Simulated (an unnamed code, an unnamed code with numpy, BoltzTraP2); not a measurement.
# Carriers in YRhN2 (invented, alpha-NaFeO2 type), part 3 of 3

Wanted: the gap, valleys, effective masses and constant-relaxation-time transport of YRhN2 (invented, alpha-NaFeO2 type).

unnamed code; DFT PBEsol, scalar-relativistic, plane waves, PAW.

So far, gap (eV): step 9 (curvature at the band edges) 1.17.

### 10. Transport from the interpolated bands

Boltzmann transport with one relaxation time: doping only moves the chemical potential, and τ drops out of the Seebeck and Hall coefficients.

This step: DFT PBEsol, scalar-relativistic, plane waves, PAW (unnamed code with numpy post-processing).

Numbers from this step:

```yaml
hole_density_of_states_mass_at_300_k: 2.38 m_e, all valleys
electron_density_of_states_mass_at_300_k: 2.61 m_e, all valleys; rough where light
gap_used: 1.165 eV
```

Rigid bands, constant relaxation time; rows that the mesh does not resolve are left out; y agrees with x. Transport, by row, the first 40 of 48 rows:

```tsv
T (K)	doping (cm^-3, + holes)	mu - E_VBM (eV)	S x (uV/K)	S z (uV/K)	sigma/tau x (1/(Ω m s))	sigma/tau z (1/(Ω m s))	kappa_e/tau x (W/(m K s))	kappa_e/tau z (W/(m K s))	S² sigma/tau x (W/(m K² s))	S² sigma/tau z (W/(m K² s))	R_H, B along z (cm³/C)	Lorenz number (1e-8 V²/K²)	conductivity mass (m_e)	minority/majority carriers	mean S with tau ~ 1/DOS (uV/K)
300	-1.00e21	1.272	-94.2	-99	5.97e19	3.82e19	3.84e14	2.47e14	5.30e11	3.75e11	-0.005	2.15	0.537	3.90e-23	-60.9
300	-3.00e20	1.208	-172.1	-175.2	1.91e19	1.19e19	1.08e14	7.06e13	5.66e11	3.64e11	-0.0162	1.92	0.507	1.60e-21	-130.7
300	-1.00e20	1.169	-258.7	-259.2	6.48e18	4.04e18	3.52e13	2.32e13	4.34e11	2.72e11	-0.0481	1.83	0.497	2.10e-20	-203.7
300	-3.00e19	1.134	-359	-358.1	1.96e18	1.23e18	1.05e13	7.00e12	2.52e11	1.57e11	-0.159	1.82	0.493	2.70e-19	-294.9
300	-1.00e19	1.105	-452.5	-451.1	6.54e17	4.11e17	3.50e12	2.34e12	1.34e11	8.36e10	-0.477	1.81	0.492	2.50e-18	-385.3
300	-3.00e18	1.073	-555.9	-554.2	1.96e17	1.23e17	1.05e12	7.02e11	6.06e10	3.79e10	-1.59	1.81	0.492	2.90e-17	-487.4
300	-1.00e18	1.045	-650.4	-648.7	6.54e16	4.12e16	3.50e11	2.34e11	2.77e10	1.73e10	-4.76	1.81	0.491	2.60e-16	-581.6
300	-1.00e17	0.9851	-848.8	-847.1	6.54e15	4.12e15	3.50e10	2.34e10	4.71e9	2.95e9	-47.6	1.81	0.491	2.60e-14	-779.8
300	1.00e17	0.1765	813.2	813.5	5.75e15	1.54e15	3.52e10	9.94e9	3.80e9	1.02e9	55.4	2.05	0.648	2.60e-14	737.3
300	1.00e18	0.1169	614.9	615.2	5.75e16	1.54e16	3.52e11	9.94e10	2.17e10	5.84e9	5.53	2.05	0.648	2.60e-16	539
300	3.00e18	0.0883	520.5	520.8	1.72e17	4.63e16	1.06e12	2.98e11	4.67e10	1.26e10	1.84	2.05	0.649	2.90e-17	444.7
300	1.00e19	0.0566	417.8	418.1	5.73e17	1.54e17	3.52e12	9.95e11	1.00e11	2.69e10	0.552	2.06	0.651	2.50e-18	342
300	3.00e19	0.0266	325.8	326.4	1.70e18	4.57e17	1.06e13	2.99e12	1.81e11	4.87e10	0.183	2.08	0.656	2.60e-19	250.4
300	1.00e20	-0.0099	230.9	232.2	5.53e18	1.48e18	3.51e13	9.98e12	2.95e11	7.98e10	0.054	2.13	0.674	1.90e-20	156.3
300	3.00e20	-0.0514	157.2	160.5	1.56e19	4.17e18	1.03e14	2.98e13	3.86e11	1.07e11	0.017	2.22	0.716	1.30e-21	84.2
300	1.00e21	-0.1147	98.5	108.2	4.55e19	1.24e19	3.11e14	9.53e13	4.41e11	1.46e11	0.00413	2.31	0.817	3.30e-23	35.8
600	-1.00e21	1.249	-160.1	-164.7	5.63e19	3.67e19	6.26e14	4.15e14	1.44e12	9.96e11	-0.00516	1.86	0.566	1.20e-11	-117.3
600	-3.00e20	1.163	-252.9	-257.6	1.76e19	1.13e19	1.86e14	1.23e14	1.13e12	7.50e11	-0.0169	1.77	0.545	2.10e-10	-204.4
600	-1.00e20	1.099	-344.2	-348.7	5.94e18	3.80e18	6.16e13	4.08e13	7.04e11	4.62e11	-0.0503	1.74	0.539	2.20e-9	-292.6
600	-3.00e19	1.034	-446.7	-451.1	1.79e18	1.14e18	1.84e13	1.22e13	3.57e11	2.33e11	-0.167	1.73	0.537	2.50e-8	-393.7
600	-1.00e19	0.9764	-541	-545.3	5.98e17	3.82e17	6.14e12	4.08e12	1.75e11	1.14e11	-0.501	1.73	0.536	2.30e-7	-487.6
600	-3.00e18	0.9139	-644.7	-648.9	1.79e17	1.15e17	1.84e12	1.22e12	7.46e10	4.83e10	-1.67	1.73	0.536	2.60e-6	-591.1
600	-1.00e18	0.8571	-739.3	-743.5	5.98e16	3.82e16	6.17e11	4.09e11	3.27e10	2.11e10	-5.01	1.73	0.536	2.30e-5	-685.6
600	-1.00e17	0.7381	-933.3	-939.9	6.01e15	3.84e15	9.79e10	5.16e10	5.23e9	3.39e9	-49.7	2.6	0.535	0.0023	-879.8
600	1.00e17	0.4242	930.2	940.7	4.58e15	1.32e15	1.01e11	4.98e10	3.96e9	1.17e9	46	4.01	0.809	0.0023	838
600	1.00e18	0.3052	739.2	758.6	4.55e16	1.31e16	5.35e11	1.91e11	2.49e10	7.53e9	4.66	2.02	0.812	2.30e-5	646.4
600	3.00e18	0.2484	644.7	664.2	1.36e17	3.92e16	1.59e12	5.63e11	5.67e10	1.73e10	1.55	2	0.812	2.60e-6	551.9
600	1.00e19	0.1859	541.2	560.8	4.54e17	1.31e17	5.30e12	1.87e12	1.33e11	4.11e10	0.465	2	0.813	2.30e-7	448.5
600	3.00e19	0.1284	447.4	467.2	1.36e18	3.91e17	1.58e13	5.60e12	2.72e11	8.53e10	0.154	2	0.816	2.50e-8	354.8
600	1.00e20	0.0637	346.5	366.9	4.47e18	1.29e18	5.22e13	1.85e13	5.37e11	1.74e11	0.0454	2	0.826	2.20e-9	254.4
600	3.00e20	5.00e-4	259.2	281.1	1.30e19	3.80e18	1.52e14	5.41e13	8.74e11	3.01e11	0.0144	2	0.851	2.10e-10	168.6
600	1.00e21	-0.0804	174.8	200.1	3.98e19	1.22e19	4.63e14	1.66e14	1.22e12	4.88e11	0.00366	1.98	0.922	1.30e-11	90.2
900	-1.00e21	1.21	-203.2	-208.4	5.22e19	3.46e19	7.89e14	5.41e14	2.16e12	1.51e12	-0.00522	1.69	0.608	1.50e-7	-157.2
900	-3.00e20	1.098	-301.1	-306.5	1.62e19	1.06e19	2.37e14	1.62e14	1.47e12	1.00e12	-0.0173	1.64	0.589	2.10e-6	-251.9
900	-1.00e20	1.007	-394	-399.4	5.46e18	3.57e18	7.93e13	5.39e13	8.47e11	5.70e11	-0.0516	1.63	0.584	2.00e-5	-343.6
900	-3.00e19	0.912	-496.8	-502.3	1.64e18	1.08e18	2.44e13	1.64e13	4.06e11	2.71e11	-0.172	1.66	0.582	2.30e-4	-446
900	-1.00e19	0.8263	-589	-595.6	5.50e17	3.60e17	9.99e12	6.09e12	1.91e11	1.28e11	-0.513	1.99	0.58	0.0021	-538.5
900	-3.00e18	0.7343	-668	-685.9	1.71e17	1.11e17	9.13e12	3.91e12	7.62e10	5.21e10	-1.62	5.44	0.574	0.022	-622.5
900	-1.00e18	0.66	-616.7	-697.5	7.11e16	4.43e16	1.70e13	6.28e12	2.70e10	2.16e10	-3.43	24.1	-	0.15	-599.3
900	-1.00e17	0.595	-240.2	-482.4	4.30e16	2.31e16	2.71e13	1.11e13	2.48e9	5.38e9	-3.1	66.4	-	0.8	-297.9
```

Mean of the diagonal. The Seebeck coefficient by p-type doping:

```tsv
p-type doping (cm^-3)	300 K (μV/K)	600 K (μV/K)	900 K (μV/K)
1.0e17	813	934	-171
1.0e18	615	746	407
3.0e18	521	651	646
1.0e19	418	548	610
3.0e19	326	454	522
1.0e20	231	353	420
3.0e20	158	266	329
1.0e21	102	183	234
```

The density of states has structure finer than the step of the table below, so its rows give means over 0.1 eV, whole bins alone (the curve runs from -1.5 to 2.66 eV). Peaks (eV: height): -1.40: 6.20, -1.16: 4.08, 1.98: 5.85.

Density of states against energy, zero at the valence-band maximum; means over each step:

energy (eV), density of states (states/eV/cell) and a bar:
```
     -1.4       5.29 ############################
     -1.3       3.65 ###################
     -1.2       3.60 ###################
     -1.1       3.79 ####################
     -1.0       2.88 ###############
     -0.9       2.94 ###############
     -0.8       3.22 #################
     -0.7       3.08 ################
     -0.6       2.97 ################
     -0.5       2.88 ###############
     -0.4       3.18 #################
     -0.3       2.61 ##############
     -0.2       1.51 ########
     -0.1       0.58 ###
      0.0       0.08 
      0.1       0.00 
      0.2       0.00 
      0.3       0.00 
      0.4       0.00 
      0.5       0.00 
      0.6       0.00 
      0.7       0.00 
      0.8       0.00 
      0.9       0.00 
      1.0       0.00 
      1.1       0.00 
      1.2       0.28 #
      1.3       0.75 ####
      1.4       1.12 ######
      1.5       1.40 #######
      1.6       1.74 #########
      1.7       2.19 ############
      1.8       3.01 ################
      1.9       4.76 #########################
      2.0       5.71 ##############################
      2.1       4.74 #########################
      2.2       3.27 #################
      2.3       3.09 ################
      2.4       3.10 ################
      2.5       2.51 #############
      2.6       1.61 ########
```

The hot, lightly doped rows show conduction by both carriers. Its onset is set by the gap, which a semilocal level does not get right.

Settings: bands on 18×18×18 points, 3241 star functions (5 a point), sums on 112×112×112; no shift of the gap.

The thermal density-of-states mass of electrons, 2.6 mₑ, differs from 1.6 mₑ from the curvature and the valley count: further valleys within a few kT add their states.

### 11. BoltzTraP2

A public code on the same bands checks the own sums.

This step: DFT PBEsol, scalar-relativistic, plane waves, PAW; rigid bands, constant relaxation time (BoltzTraP2 26.3.1).

Launch:

```sh
$ btp2 -vv -n 2 interpolate -m 5 -e -0.1 -E 0.1 boltztrap.boltztrap
$ btp2 -vv -n 2 integrate interpolation.bt2 300:801:250
```

Numbers of over 12 decimals in the logs are rounded to 6 here.

The log of the run:

```text
[... loader messages cut ...]
INFO    │ successfully loaded a VASP calculation
INFO    │ Fermi energy: 0.637611
INFO    │ Number of independent second-order linear response tensors: 2
INFO    │ Nvalence (before BANDANA) = 38.0
INFO    │ BANDANA output
INFO    │ 15 0.479673 0.566706 True
INFO    │ 16 0.527820 0.579635 True
INFO    │ 17 0.530192 0.599882 True
INFO    │ 18 0.570558 0.615987 True
INFO    │ 19 0.659234 0.716654 True
INFO    │ 20 0.662006 0.733730 True
INFO    │ 21 0.714097 0.784057 True
INFO    │ Nvalence (after BANDANA chops off low and high lying bands) = 8.0
INFO    │ there are 580 irreducible k points in the input
INFO    │ 2900 irreducible k points have been requested
INFO    │ 12 unique rotations
INFO    │ 34800 total k points in the sphere
INFO    │ 3060 irreducible k points have been generated
INFO    │ the interpolation took 0.968 s
INFO    │ about to save the results to <dir>
INFO    │ saving the results took 0.145 s
INFO    │ successfully loaded a BT2 calculation
INFO    │ Fermi energy: 0.637611
INFO    │ sucessfully loaded interpolation.bt2
INFO    │ rebuilding the bands took 1.06 s
INFO    │ computing the DOS took 0.579 s
INFO    │ smoothing the DOS took 0.000685 s
INFO    │ Temperatures: [300. 550. 800.]
INFO    │ Fermi level from DFT: 0.637611
INFO    │ Refined Fermi level: 0.637560
INFO    │ Intrinsic chemical potential for each T: [0.63756027 0.63756027 0.63756027]
INFO    │ Chemical potentials: [0.50356815 0.50404246 0.50451676 0.50499107 0.50546538 0.50593969
INFO    │  ...
INFO    │ computing the FD moments took 0.181 s
INFO    │ trace output file: interpolation.trace
INFO    │ conductivity/seebeck output file: interpolation.condtens
INFO    │ Hall coefficient output file: interpolation.halltens
INFO    │ JSON output file: interpolation.btj
```

Run time: 6.4 s. Hardware: 2 threads of Intel Xeon Platinum 8375C at 2.90GHz (Ice Lake), shared host; peak memory 0.62 GiB.

Resolved: 1.6 or more steps of the interpolation mesh to the thermal or Fermi wavevector, and some 400 points in the thermal shell; interpolated between the rows of .condtens and .halltens to the stated doping; y agrees with x. Transport, by row:

```tsv
T (K)	doping (cm^-3, + holes)	mu - E_VBM (eV)	S x (uV/K)	S z (uV/K)	sigma/tau x (1/(Ω m s))	sigma/tau z (1/(Ω m s))	kappa_e/tau x (W/(m K s))	kappa_e/tau z (W/(m K s))	R_H xyz, B along z (cm³/C)	resolved by the mesh
300	-1.00e21	1.273	-95.2	-99.1	5.97e19	3.83e19	3.83e14	2.47e14	-0.00499	no
300	-3.00e20	1.208	-171.3	-175.9	1.92e19	1.18e19	1.09e14	7.04e13	-0.016	no
300	-1.00e20	1.169	-257.6	-260	6.54e18	4.02e18	3.56e13	2.31e13	-0.0473	no
300	-3.00e19	1.135	-357.3	-359	1.98e18	1.22e18	1.07e13	6.93e12	-0.156	no
300	-1.00e19	1.105	-450.6	-452.1	6.63e17	4.08e17	3.57e12	2.31e12	-0.465	no
300	-1.00e18	1.045	-648.3	-649.8	6.64e16	4.09e16	3.56e11	2.31e11	-4.64	no
300	1.00e18	0.1172	613.2	613.7	5.78e16	1.55e16	3.55e11	9.96e10	5.51	no
300	1.00e19	0.0569	416.2	416.8	5.76e17	1.54e17	3.56e12	1.00e12	0.55	no
300	3.00e19	0.0268	324.6	325.4	1.71e18	4.57e17	1.06e13	3.00e12	0.183	no
300	1.00e20	-0.0097	230.5	231.6	5.53e18	1.48e18	3.51e13	1.00e13	0.0541	no
300	3.00e20	-0.0513	156.5	160.7	1.56e19	4.15e18	1.03e14	2.98e13	0.017	no
300	1.00e21	-0.1147	98.5	108	4.54e19	1.25e19	3.10e14	9.46e13	0.00412	yes
550	-1.00e21	1.254	-151.2	-155.9	5.69e19	3.70e19	5.94e14	3.90e14	-0.00514	yes
550	-3.00e20	1.172	-242.1	-247.5	1.79e19	1.14e19	1.76e14	1.15e14	-0.0167	yes
550	-1.00e20	1.112	-332.8	-338	6.05e18	3.83e18	5.83e13	3.82e13	-0.0496	yes
550	-3.00e19	1.053	-435.1	-440.2	1.82e18	1.15e18	1.74e13	1.14e13	-0.165	yes
550	-1.00e19	0.9998	-529.3	-534.4	6.09e17	3.85e17	5.80e12	3.80e12	-0.494	yes
550	-1.00e18	0.8903	-727.5	-732.5	6.10e16	3.85e16	5.78e11	3.78e11	-4.94	yes
550	1.00e18	0.2713	722.9	739.7	4.73e16	1.33e16	5.18e11	1.78e11	4.82	yes
550	1.00e19	0.1618	525.1	542	4.72e17	1.33e17	5.19e12	1.79e12	0.48	yes
550	3.00e19	0.109	431.5	448.6	1.41e18	3.98e17	1.55e13	5.35e12	0.159	yes
550	1.00e20	0.0491	331.2	349.1	4.64e18	1.31e18	5.11e13	1.77e13	0.0469	yes
550	3.00e20	-0.0101	245.4	265.1	1.34e19	3.85e18	1.49e14	5.17e13	0.0148	yes
550	1.00e21	-0.0876	164.2	188.1	4.08e19	1.22e19	4.51e14	1.60e14	0.00374	yes
800	-1.00e21	1.225	-190.5	-195.7	5.37e19	3.54e19	7.44e14	5.03e14	-0.0052	yes
800	-3.00e20	1.122	-287.1	-292.6	1.67e19	1.09e19	2.23e14	1.50e14	-0.0171	yes
800	-1.00e20	1.04	-379.5	-385.1	5.63e18	3.65e18	7.44e13	4.99e13	-0.0511	yes
800	-3.00e19	0.9547	-482.4	-488.1	1.70e18	1.10e18	2.24e13	1.50e13	-0.17	yes
800	-1.00e19	0.8783	-576.6	-582.4	5.66e17	3.66e17	7.65e12	5.05e12	-0.51	yes
800	-1.00e18	0.7206	-748.2	-766.7	5.85e16	3.76e16	2.96e12	1.22e12	-4.83	yes
800	1.00e18	0.4485	735.3	707.5	4.13e16	1.32e16	3.67e12	2.23e12	3.63	yes
800	1.00e19	0.2909	589.2	614.8	3.94e17	1.22e17	5.77e12	2.21e12	0.41	yes
800	3.00e19	0.2146	495.5	521.6	1.18e18	3.66e17	1.64e13	6.06e12	0.136	yes
800	1.00e20	0.1299	393.3	419.7	3.90e18	1.22e18	5.39e13	1.98e13	0.0402	yes
800	3.00e20	0.0497	302.7	329.5	1.14e19	3.61e18	1.58e14	5.80e13	0.0128	yes
800	1.00e21	-0.0473	210.3	237.6	3.57e19	1.17e19	4.88e14	1.80e14	0.00334	yes
```

Where its mesh resolves the carriers it lies within 1 µV/K of the own sums, in the mean over directions.

### 12. Transport again, with the gap or the interpolation changed

Another number of star functions tests whether the interpolation has settled.

This step: DFT PBEsol, scalar-relativistic, plane waves, PAW (unnamed code with numpy post-processing).

Numbers from this step:

```yaml
electron_density_of_states_mass_at_300_k: 2.62 m_e, all valleys; rough where light
```

Mean of the diagonal. Table of Seebeck coefficient by n-type doping:

```tsv
n-type doping (cm^-3)	300 K (μV/K)	600 K (μV/K)	900 K (μV/K)
1.0e17	-848	-935	-321
1.0e18	-650	-740	-644
3.0e18	-555	-646	-674
1.0e19	-452	-542	-591
3.0e19	-359	-448	-499
1.0e20	-259	-346	-396
3.0e20	-173	-254	-303
1.0e21	-95.7	-162	-205
```

Mean of the diagonal. The Seebeck coefficient by p-type doping:

```tsv
p-type doping (cm^-3)	300 K (μV/K)	600 K (μV/K)	900 K (μV/K)
1.0e17	813	934	-172
1.0e18	615	746	406
3.0e18	521	651	645
1.0e19	418	548	610
3.0e19	326	454	522
1.0e20	231	353	420
3.0e20	158	266	329
1.0e21	102	183	234
```

The hot, lightly doped rows show conduction by both carriers. Its onset is set by the gap, which a semilocal level does not get right.

Settings: bands on 18×18×18 points, 1329 star functions (2 a point), sums on 88×88×88; no shift of the gap.

For p-type 1e18 cm⁻³ at 900 K the Seebeck coefficient goes from 407 to 406 µV/K.

### 13. Summary of results

| Property | Result |
| --- | --- |
| gap | 1.165 eV, indirect |
| valence-band maximum | k = (0.22, 0.22, 0.44) |
| conduction-band minimum | k = (0.2, 0.2, 0.48) |
| electron masses (mₑ) | 0.282, 0.469, 0.857 |
| electron valleys | 6 |
| hole masses (mₑ) | 0.301, 0.522, 1.5 |
| hole valleys | 6 |
| Seebeck coefficient at 300 K, n-type 1e19 cm⁻³ (x, y, z) | -452, -452, -451 µV/K |
| Seebeck coefficient at 300 K, p-type 1e19 cm⁻³ (x, y, z) | 418, 418, 418 µV/K |

In words: YRhN2 (invented, alpha-NaFeO2 type) has an indirect gap of 1.17 eV at this level, from k = (0.22, 0.22, 0.44) to k = (0.2, 0.2, 0.48), with conductivity masses of 0.44 mₑ (from the curvature) for electrons and 0.51 mₑ for holes. The conduction valley is strongly anisotropic: its heaviest mass is 3.0 times its lightest. A second conduction valley lies only 0.012 eV higher, about kT at 300 K or less and within the error of the functional, so it shares the electrons and the place of the minimum is not settled. At 1e20 cm⁻³ and 300 K the power factor over τ is larger for electrons, by a factor of 1.7; equal relaxation times are assumed, which favours heavy bands. At low doping and high temperature, carriers excited across this gap cut the Seebeck coefficient and raise the Lorenz number. BoltzTraP2 and the finer own interpolation differ by 0 µV/K in the median over 1 shared points, 0 at most. Between 1e17 and 1e18 cm⁻³ the Seebeck coefficient of holes falls by 198 µV/K, the (k/e) ln 10 = 198 µV/K a decade of a non-degenerate gas. Semilocal functionals usually give gaps that are too small, and light masses that are too light along with them. Spin–orbit coupling is left out, which can shift and split bands of the heavier elements. The structure was built on a prototype and is not known to exist; its stability against other structures was not tested. Heavy hole masses rest on level differences of a few meV, which the changing plane-wave count disturbs at this cutoff; they can be off by a quarter.

[Launcher and loader lines and one remark on files are left out of these logs.]

[Logs are printed without paths, hosts, clocks, repeated set-up lines and the standing remarks that a program may print on its own settings, such as how far it seeks lower states.]

[Hosts, paths, dates, database ids (printed as entryN), source tags and the programs' standing remarks are cut or masked in the printed files.]
